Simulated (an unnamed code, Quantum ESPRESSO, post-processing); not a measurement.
# 1T-NiTe2, layer by layer, part 5 of 8

What does each added layer of 1T-NiTe2 bring in screening, and what does it do to the gap?

Quantum ESPRESSO 7.5; plane-wave DFT, PBE, GBRV ultrasoft pseudopotentials; geometry by the unnamed code with PAW datasets.

So far. Step 10 (Ground state, 2 layers: no field): By band count these two levels touch or overlap: there is no gap, and they are no band edges. Step 12 (Ground state, 2 layers: field 0.1 V/Å): By band count these two levels touch or overlap: there is no gap, and they are no band edges.

## (13) Potential by pp.x, 2 layers

Contents of n2.f1.pot.in:

```
&inputpp
  prefix = 'n2.f1'
  outdir = './out'
  filplot = 'n2.f1.pot.dat'
  plot_num = 11
/
```

Launch:

```sh
$ OMP_NUM_THREADS=1 mpirun -n 4 pp.x -in n2.f1.pot.in > n2.f1.pot.out
```

Numbers from this step:

| Item | Value |
| --- | --- |
| slope of the potential above | 0.1001 eV/Å |
| upper vacuum line continued to the top atoms, over the Fermi level | 4.475 eV |
| slope of the potential below | 0.09985 eV/Å |
| lower vacuum line continued to the bottom atoms, over the Fermi level | 4.762 eV |

The slope in the vacuum is 0.100 eV/Å for an applied 0.10 V/Å, as it should be.

## (14) Bands along a path, 2 layers: no field

Contents of n2.f0.bands.in:

```
&control
  prefix = 'n2.f0.bands'
  outdir = './out'
  pseudo_dir = './pseudo'
  calculation = 'bands'
  tefield = .true.
  dipfield = .true.
/
&system
  ibrav = 0
  nat = 6
  ntyp = 2
  ecutwfc = 40
  ecutrho = 200
  occupations = 'smearing'
  smearing = 'fd'
  degauss = 0.004
  edir = 3
  emaxpos = 0.97
  eopreg = 0.04
  eamp = 0.0
  nbnd = 34
/
&electrons
  conv_thr = 1e-07
  mixing_beta = 0.4
  electron_maxstep = 120
  mixing_mode = 'local-TF'
/
ATOMIC_SPECIES
  Te  127.6000  te_pbe_v1.uspp.F.UPF
  Ni  58.6934  ni_pbe_v1.4.uspp.F.UPF
CELL_PARAMETERS angstrom
  3.82015970962475 -0.00000000000000 0.00000000000000
  -1.91007985481237 3.30835535504882 -0.00000000000000
  0.00000000000000 -0.00000000000000 25.30792332210000
ATOMIC_POSITIONS crystal
  Te  0.666666666667 0.333333333333 0.347364786576
  Ni  0.000000000000 0.000000000000 0.400317961581
  Te  0.333333333333 0.666666666667 0.451547383734
  Te  0.666666666667 0.333333333333 0.548452620263
  Ni  -0.000000000000 -0.000000000000 0.599682035626
  Te  0.333333333333 0.666666666667 0.652635212221
K_POINTS crystal_b
4
  0.0000000000 0.0000000000 0.0000000000 12
  0.5000000000 0.0000000000 0.0000000000 12
  0.3333333333 0.3333333333 0.0000000000 12
  0.0000000000 0.0000000000 0.0000000000 1
```

Launch:

```sh
$ cp -r out/n2.f0.save out/n2.f0.bands.save
$ cp out/n2.f0.xml out/n2.f0.bands.xml
$ OMP_NUM_THREADS=1 mpirun -n 4 pw.x -nk 4 -in n2.f0.bands.in > n2.f0.bands.out
```

The log of the run:

```text
[banner, memory and clock lines left out]
Program PWSCF v.7.5 starts

          URL

     Presently no symmetry can be used with electric field

     Atomic positions and unit cell read from directory:
     ./out/n2.f0.bands.save/

     G-vector sticks info

     bravais-lattice index     =            0
     lattice parameter (alat)  =       7.2191  a.u.
     unit-cell volume          =    2158.4738 (a.u.)^3
     number of atoms/cell      =            6
     number of atomic types    =            2
     number of electrons       =        60.00
     number of Kohn-Sham states=           34
     kinetic-energy cutoff     =      40.0000  Ry
     charge density cutoff     =     200.0000  Ry
     Exchange-correlation=  SLA  PW   PBX  PBC
                           (   1   4   3   4   0   0   0)

     celldm(1)=   7.219056  celldm(2)=   0.000000  celldm(3)=   0.000000
     celldm(4)=   0.000000  celldm(5)=   0.000000  celldm(6)=   0.000000

     crystal axes: (cart. coord. in units of alat)
               a(1) = (   1.000000  -0.000000   0.000000 )
               a(2) = (  -0.500000   0.866025  -0.000000 )
               a(3) = (   0.000000  -0.000000   6.624834 )

     reciprocal axes: (cart. coord. in units 2 pi/alat)
               b(1) = (  1.000000  0.577350  0.000000 )
               b(2) = (  0.000000  1.154701  0.000000 )
               b(3) = (  0.000000  0.000000  0.150947 )

     PseudoPot. # 1 for Te read from file:
     ./pseudo/te_pbe_v1.uspp.F.UPF
     Pseudo is Ultrasoft + core correction, Zval =  6.0
     Generated by new atomic code, or converted to UPF format
     Using radial grid of  891 points,  5 beta functions with:
                l(1) =   0
                l(2) =   0
                l(3) =   1
                l(4) =   1
                l(5) =   2
     Q(r) pseudized with  6 coefficients,  rinner =    1.800   1.800   1.800
                                                       1.800   1.800

     PseudoPot. # 2 for Ni read from file:
     ./pseudo/ni_pbe_v1.4.uspp.F.UPF
     Pseudo is Ultrasoft + core correction, Zval = 18.0
     Generated by new atomic code, or converted to UPF format
     Using radial grid of  865 points,  6 beta functions with:
                l(1) =   0
                l(2) =   0
                l(3) =   1
                l(4) =   1
                l(5) =   2
                l(6) =   2
     Q(r) pseudized with 10 coefficients,  rinner =    0.980   0.980   0.980
                                                       0.980   0.980

     atomic species   valence    mass     pseudopotential
     Te                6.00   127.60000     Te( 1.00)
     Ni               18.00    58.69340     Ni( 1.00)

     No symmetry found

   Cartesian axes

     site n.     atom                  positions (alat units)
         1        Te     tau(   1) = (   0.5000000   0.2886751   2.3012340  )
         2        Ni     tau(   2) = (   0.0000000   0.0000000   2.6520400  )
         3        Te     tau(   3) = (  -0.0000000   0.5773503   2.9914264  )
         4        Te     tau(   4) = (   0.5000000   0.2886751   3.6334075  )
         5        Ni     tau(   5) = (   0.0000000   0.0000000   3.9727938  )
         6        Te     tau(   6) = (  -0.0000000   0.5773503   4.3235998  )

     number of k points=    37  Fermi-Dirac smearing, width (Ry)=  0.0040
                       cart. coord. in units 2pi/alat
        k(    1) = (   0.0000000   0.0000000   0.0000000), wk =   0.0540541
        k(    2) = (   0.0416667   0.0240563   0.0000000), wk =   0.0540541
        k(    3) = (   0.0833333   0.0481125   0.0000000), wk =   0.0540541
        k(    4) = (   0.1250000   0.0721688   0.0000000), wk =   0.0540541
        k(    5) = (   0.1666667   0.0962250   0.0000000), wk =   0.0540541
        k(    6) = (   0.2083333   0.1202813   0.0000000), wk =   0.0540541
        k(    7) = (   0.2500000   0.1443376   0.0000000), wk =   0.0540541
        k(    8) = (   0.2916667   0.1683938   0.0000000), wk =   0.0540541
        k(    9) = (   0.3333333   0.1924501   0.0000000), wk =   0.0540541
        k(   10) = (   0.3750000   0.2165064   0.0000000), wk =   0.0540541
        k(   11) = (   0.4166667   0.2405626   0.0000000), wk =   0.0540541
        k(   12) = (   0.4583333   0.2646189   0.0000000), wk =   0.0540541
        k(   13) = (   0.5000000   0.2886751   0.0000000), wk =   0.0540541
        k(   14) = (   0.4861111   0.3127314   0.0000000), wk =   0.0540541
        k(   15) = (   0.4722222   0.3367877   0.0000000), wk =   0.0540541
        k(   16) = (   0.4583333   0.3608439   0.0000000), wk =   0.0540541
        k(   17) = (   0.4444444   0.3849002   0.0000000), wk =   0.0540541
        k(   18) = (   0.4305556   0.4089564   0.0000000), wk =   0.0540541
        k(   19) = (   0.4166667   0.4330127   0.0000000), wk =   0.0540541
        k(   20) = (   0.4027778   0.4570690   0.0000000), wk =   0.0540541
        k(   21) = (   0.3888889   0.4811252   0.0000000), wk =   0.0540541
        k(   22) = (   0.3750000   0.5051815   0.0000000), wk =   0.0540541
        k(   23) = (   0.3611111   0.5292377   0.0000000), wk =   0.0540541
        k(   24) = (   0.3472222   0.5532940   0.0000000), wk =   0.0540541
        k(   25) = (   0.3333333   0.5773503   0.0000000), wk =   0.0540541
        k(   26) = (   0.3055556   0.5292377   0.0000000), wk =   0.0540541
        k(   27) = (   0.2777778   0.4811252   0.0000000), wk =   0.0540541
        k(   28) = (   0.2500000   0.4330127   0.0000000), wk =   0.0540541
        k(   29) = (   0.2222222   0.3849002   0.0000000), wk =   0.0540541
        k(   30) = (   0.1944444   0.3367877   0.0000000), wk =   0.0540541
        k(   31) = (   0.1666667   0.2886751   0.0000000), wk =   0.0540541
        k(   32) = (   0.1388889   0.2405626   0.0000000), wk =   0.0540541
        k(   33) = (   0.1111111   0.1924501   0.0000000), wk =   0.0540541
        k(   34) = (   0.0833333   0.1443376   0.0000000), wk =   0.0540541
        k(   35) = (   0.0555556   0.0962250   0.0000000), wk =   0.0540541
        k(   36) = (   0.0277778   0.0481125   0.0000000), wk =   0.0540541
        k(   37) = (   0.0000000   0.0000000   0.0000000), wk =   0.0540541

     Dense  grid:   103043 G-vectors     FFT dimensions: (  36,  36, 216)

     Smooth grid:    73927 G-vectors     FFT dimensions: (  30,  30, 200)

     Check: negative core charge=   -0.000002

     The potential is recalculated from file :
     ./out/n2.f0.bands.save/charge-density

     negative rho (up, down):  1.139E-03 0.000E+00

     Adding external electric field

     Computed dipole along edir(3) :
        Dipole               -0.0000 Ry au,         -0.0000 Debye
[...]
-102.1919-102.1918 -62.6083 -62.6082 -62.6075 -62.6075 -62.5830 -62.5829
   -10.4307  -9.9367  -9.5389  -9.5344  -4.8323  -4.6086  -3.7629  -2.7124
    -2.3693  -2.1178  -1.8176  -1.7471  -1.4901  -1.2107  -0.9500  -0.6834
    -0.6189  -0.6029  -0.5300  -0.3053  -0.1853   0.3642   1.7133   2.2725
     2.3886   3.0502

          k = 0.4306 0.4090 0.0000 (  9230 PWs)   bands (ev):

  -102.1919-102.1918 -62.6082 -62.6082 -62.6076 -62.6075 -62.5830 -62.5829
   -10.3897  -9.9178  -9.5249  -9.5219  -4.7651  -4.5812  -3.7625  -2.7362
    -2.5257  -2.3249  -1.8581  -1.7355  -1.5073  -1.2445  -0.9381  -0.7276
    -0.6264  -0.6147  -0.4995  -0.2835  -0.1457   0.2764   1.6948   2.1570
     2.3236   3.0783

          k = 0.4167 0.4330 0.0000 (  9220 PWs)   bands (ev):

  -102.1919-102.1918 -62.6082 -62.6082 -62.6076 -62.6076 -62.5830 -62.5828
   -10.3408  -9.8978  -9.5154  -9.5038  -4.6835  -4.5529  -3.7725  -2.7808
    -2.6790  -2.5473  -1.8957  -1.7137  -1.5041  -1.2558  -0.9230  -0.7910
    -0.6340  -0.6291  -0.4631  -0.2791  -0.1190   0.1898   1.6764   1.9232
     2.3924   3.1024

          k = 0.4028 0.4571 0.0000 (  9230 PWs)   bands (ev):

  -102.1919-102.1918 -62.6082 -62.6082 -62.6077 -62.6076 -62.5830 -62.5829
   -10.2847  -9.8792  -9.5067  -9.4862  -4.5879  -4.5276  -3.7967  -2.9082
    -2.8052  -2.7026  -1.9309  -1.6818  -1.4917  -1.2526  -0.9136  -0.8743
    -0.6450  -0.6405  -0.4226  -0.2864  -0.1037   0.1211   1.6491   1.7116
     2.4740   3.1123

          k = 0.3889 0.4811 0.0000 (  9230 PWs)   bands (ev):

  -102.1919-102.1918 -62.6082 -62.6081 -62.6077 -62.6077 -62.5830 -62.5829
   -10.2224  -9.8651  -9.4993  -9.4709  -4.5103  -4.4788  -3.8339  -3.1292
    -2.8914  -2.7646  -1.9650  -1.6416  -1.4763  -1.2407  -0.9680  -0.9153
    -0.6611  -0.6443  -0.3810  -0.2968  -0.0987   0.0721   1.5391   1.6092
     2.5633   3.1047

          k = 0.3750 0.5052 0.0000 (  9246 PWs)   bands (ev):

  -102.1919-102.1918 -62.6081 -62.6081 -62.6078 -62.6078 -62.5830 -62.5829
   -10.1553  -9.8602  -9.4924  -9.4599  -4.5051  -4.3569  -3.8750  -3.3597
    -2.9375  -2.8064  -1.9980  -1.5960  -1.4630  -1.2231  -1.0568  -0.9308
    -0.6767  -0.6448  -0.3427  -0.3043  -0.1014   0.0351   1.4173   1.5575
     2.6553   3.0795

          k = 0.3611 0.5292 0.0000 (  9223 PWs)   bands (ev):

  -102.1919-102.1918 -62.6081 -62.6080 -62.6079 -62.6078 -62.5830 -62.5829
   -10.0852  -9.8696  -9.4851  -9.4549  -4.5122  -4.2233  -3.9093  -3.5735
    -2.9518  -2.8449  -2.0273  -1.5492  -1.4558  -1.2023  -1.1257  -0.9584
    -0.6901  -0.6428  -0.3127  -0.3061  -0.1046   0.0020   1.3520   1.4978
     2.7462   3.0373

          k = 0.3472 0.5533 0.0000 (  9221 PWs)   bands (ev):

  -102.1919-102.1918 -62.6080 -62.6080 -62.6079 -62.6079 -62.5830 -62.5829
   -10.0149  -9.8980  -9.4761  -9.4569  -4.5251  -4.0800  -3.9335  -3.7605
    -2.9434  -2.8824  -2.0483  -1.5067  -1.4589  -1.1830  -1.1662  -0.9895
    -0.6998  -0.6409  -0.3031  -0.2972  -0.0969  -0.0324   1.3411   1.4354
     2.8326   2.9801

          k = 0.3333 0.5774 0.0000 (  9207 PWs)   bands (ev):

  -102.1919-102.1918 -62.6080 -62.6080 -62.6079 -62.6079 -62.5829 -62.5828
    -9.9487  -9.9486  -9.4655  -9.4655  -4.5320  -3.9517  -3.9517  -3.8923
    -2.9178  -2.9177  -2.0561  -1.4753  -1.4753  -1.1763  -1.1763  -1.0051
    -0.7034  -0.6401  -0.2972  -0.2972  -0.0695  -0.0695   1.3765   1.3766
     2.9112   2.9112

          k = 0.3056 0.5292 0.0000 (  9209 PWs)   bands (ev):

  -102.1919-102.1918 -62.6081 -62.6080 -62.6079 -62.6078 -62.5829 -62.5829
   -10.1166  -9.8635  -9.4805  -9.4472  -4.4869  -4.1279  -3.9892  -3.6031
    -2.9669  -2.8210  -2.0242  -1.5568  -1.4668  -1.2132  -1.1146  -0.9443
    -0.6864  -0.6404  -0.3186  -0.3015  -0.1280   0.0407   1.2922   1.5413
     2.7584   3.0304

          k = 0.2778 0.4811 0.0000 (  9211 PWs)   bands (ev):

  -102.1919-102.1918 -62.6081 -62.6080 -62.6078 -62.6077 -62.5830 -62.5828
   -10.3588  -9.9187  -9.4496  -9.4298  -4.3326  -4.1831  -4.0207  -3.3333
    -2.9186  -2.6729  -1.9425  -1.7113  -1.5137  -1.2451  -0.9596  -0.8356
    -0.6389  -0.6280  -0.3669  -0.3395  -0.1029   0.2087   1.2752   1.7498
     2.6427   3.0729

          k = 0.2500 0.4330 0.0000 (  9245 PWs)   bands (ev):

  -102.1919-102.1918 -62.6081 -62.6081 -62.6077 -62.6077 -62.5830 -62.5829
   -10.6494 -10.1011  -9.4874  -9.3318  -4.1200  -4.1029  -3.9591  -3.1990
    -2.6801  -2.5047  -1.9402  -1.8130  -1.5507  -1.2716  -0.7427  -0.7411
    -0.5930  -0.5900  -0.4137  -0.3275  -0.0148   0.4156   1.3348   1.8921
     2.6661   3.0116

          k = 0.2222 0.3849 0.0000 (  9231 PWs)   bands (ev):

  -102.1919-102.1918 -62.6080 -62.6080 -62.6076 -62.6076 -62.5830 -62.5830
   -10.9617 -10.3449  -9.5646  -9.2441  -4.0240  -3.9216  -3.6299  -3.0753
    -2.3836  -2.3771  -2.1354  -1.6876  -1.5515  -1.2982  -0.6580  -0.6262
    -0.5743  -0.4641  -0.3435  -0.2246   0.1164   0.6324   1.4715   1.9408
     2.8429   2.8585

          k = 0.1944 0.3368 0.0000 (  9207 PWs)   bands (ev):

  -102.1919-102.1918 -62.6079 -62.6078 -62.6075 -62.6074 -62.5830 -62.5830
   -11.2732 -10.6113  -9.6750  -9.1894  -3.9292  -3.6849  -3.2091  -2.8643
    -2.4299  -2.1541  -2.1391  -1.5435  -1.5360  -1.3033  -0.6422  -0.5788
    -0.5259  -0.2789  -0.1385  -0.0328   0.2953   0.8322   1.6778   2.0012
     2.5966   3.1071

          k = 0.1667 0.2887 0.0000 (  9203 PWs)   bands (ev):

  -102.1919-102.1918 -62.6078 -62.6077 -62.6074 -62.6074 -62.5830 -62.5830
   -11.5667 -10.8752  -9.8059  -9.1714  -3.8411  -3.4318  -2.9064  -2.5612
    -2.3862  -2.0371  -2.0332  -1.5411  -1.3894  -1.2514  -0.6388  -0.5732
    -0.3103  -0.1496   0.1351   0.1915   0.5296   1.0335   1.9103   2.1298
     2.3457   3.3151

          k = 0.1389 0.2406 0.0000 (  9209 PWs)   bands (ev):

  -102.1919-102.1918 -62.6076 -62.6076 -62.6074 -62.6073 -62.5831 -62.5830
   -11.8300 -11.1191  -9.9428  -9.1838  -3.8206  -3.1841  -2.8131  -2.2474
    -2.2019  -1.9971  -1.7633  -1.5231  -1.2322  -1.1514  -0.6066  -0.5471
    -0.0222  -0.0026   0.3752   0.4017   0.8094   1.3093   1.9196   2.3062
     2.3639   3.4320

          k = 0.1111 0.1925 0.0000 (  9245 PWs)   bands (ev):

  -102.1919-102.1918 -62.6076 -62.6075 -62.6073 -62.6073 -62.5831 -62.5831
   -12.0544 -11.3311 -10.0721  -9.2155  -3.8848  -2.9554  -2.6844  -2.1668
    -2.0996  -2.0063  -1.3403  -1.3379  -1.0812  -1.0398  -0.5358  -0.4823
     0.1484   0.3466   0.5388   0.6128   1.0887   1.6714   1.8053   2.4957
     2.6080   3.4419

          k = 0.0833 0.1443 0.0000 (  9237 PWs)   bands (ev):

  -102.1919-102.1918 -62.6074 -62.6074 -62.6073 -62.6072 -62.5831 -62.5830
   -12.2341 -11.5029 -10.1830  -9.2542  -3.9856  -2.7575  -2.5065  -2.1784
    -2.0994  -2.0568  -1.0701  -1.0473  -0.9469  -0.9403  -0.4273  -0.3431
     0.4423   0.5422   0.6872   0.9259   1.2764   1.9608   2.0308   2.6890
     2.8153   3.3544

          k = 0.0556 0.0962 0.0000 (  9257 PWs)   bands (ev):

  -102.1919-102.1919 -62.6073 -62.6073 -62.6073 -62.6072 -62.5831 -62.5831
   -12.3649 -11.6290 -10.2674  -9.2896  -4.0782  -2.5992  -2.3319  -2.1978
    -2.1386  -2.1146  -0.9123  -0.9076  -0.8664  -0.8586  -0.3440  -0.1622
     0.5788   0.7766   0.9060   1.3823   1.4207   2.3159   2.3419   2.8656
     2.9366   3.2018

          k = 0.0278 0.0481 0.0000 (  9255 PWs)   bands (ev):

  -102.1919-102.1919 -62.6073 -62.6072 -62.6072 -62.6072 -62.5831 -62.5831
   -12.4443 -11.7060 -10.3201  -9.3139  -4.1400  -2.4877  -2.2255  -2.1964
    -2.1914  -2.1412  -0.8450  -0.8407  -0.8237  -0.8196  -0.3105  -0.0580
     0.4889   1.1202   1.2352   1.6228   1.6967   2.5633   2.6587   2.8629
     3.0247   3.1251

          k = 0.0000 0.0000 0.0000 (  9283 PWs)   bands (ev):

  -102.1919-102.1919 -62.6073 -62.6073 -62.6072 -62.6072 -62.5831 -62.5831
   -12.4709 -11.7318 -10.3379  -9.3225  -4.1615  -2.4424  -2.2253  -2.2253
    -2.1500  -2.1500  -0.8232  -0.8232  -0.8095  -0.8095  -0.3038  -0.0311
     0.4506   1.3230   1.3230   1.7730   1.7730   2.7125   2.7125   2.7769
     3.1216   3.1216

     XML data file, pseudopotentials, collected wavefunctions

[key lines of the parts left out:]
Dipole field         -0.0000 Ry au,
```

Numbers from this step:

```
dipole along the normal              : 0 e·Å
valence top, on the run's zero       : 2.712 eV
conduction bottom, on the run's zero : 1.275 eV
```

Band numbers count within the set of bands kept for display. The electronic bands at the labelled points (eV, zero at the Fermi level; # counts the bands kept):

```tsv
point	#15	#16	#17	#18	#19	#20	#21	#22
Γ	-0.10	0.35	0.35	1.29	1.29	1.35	1.70	1.70
halfway	-1.19	-1.09	-0.73	-0.08	0.06	1.00	1.50	1.84
M	-2.01	-1.93	-1.88	-0.95	0.41	0.80	1.24	1.82
halfway	-1.89	-1.71	-1.55	-1.24	0.25	0.50	0.97	1.68
K	-1.72	-1.72	-1.50	-1.50	-0.05	-0.05	1.49	1.49
halfway	-1.29	-1.23	-0.90	-0.39	0.48	0.70	0.92	1.89
Γ	-0.10	0.35	0.35	1.29	1.29	1.35	1.70	1.70
```

By band count these two levels touch or overlap: there is no gap, and they are no band edges.

## (15) Polarisability from the dipole between 0 and 0.1 V/A, 2 layers

Read from the output:

- change of slope in the vacuum: 0.09997 eV/Å
- polarisability a cell: 10.66 Å³
- sheet polarisability 4πα/A: 10.60 Å

The change of the potential energy, second field less first by z:

```tsv
z (Å)	change of the potential energy, second field less first (eV)
0.0	-0.367
0.5	-0.685
1.0	-0.635
1.5	-0.585
2.0	-0.535
2.5	-0.485
3.0	-0.435
3.5	-0.385
4.0	-0.335
4.5	-0.285
5.0	-0.235
5.5	-0.186
6.0	-0.138
6.5	-0.0924
7.0	-0.0526
7.5	-0.0235
8.0	-0.00865
8.5	-0.00308
9.0	-8.5e-4
9.5	-7.4e-4
10.0	-0.00129
10.5	-0.00122
11.0	-6.6e-4
11.5	-2.1e-4
12.0	6.8e-5
12.5	6.0e-5
13.0	-1.2e-4
13.5	-5.7e-5
14.0	1.5e-4
14.5	4.7e-4
15.0	7.5e-4
15.5	4.7e-4
16.0	-7.9e-5
16.5	8.3e-4
17.0	0.00417
17.5	0.0126
18.0	0.0334
18.5	0.0677
19.0	0.111
19.5	0.158
20.0	0.206
20.5	0.256
21.0	0.306
21.5	0.356
22.0	0.406
22.5	0.456
23.0	0.506
23.5	0.556
24.0	0.606
24.5	0.647
25.0	0.0498
```

(Continued in part 6 of 8.)

[Logs are printed without paths, hosts, clocks, repeated set-up lines and the standing remarks that a program may print on its own settings, such as how far it seeks lower states.]

[Hosts, paths, dates, database ids (printed as entryN), source tags and the programs' standing remarks are cut or masked in the printed files.]

[Maps of the electrostatic potential energy from the unnamed code leave out the sawtooth potential of an applied field or a dipole correction, so their vacuum need not be flat; planar profiles and work functions include it.]
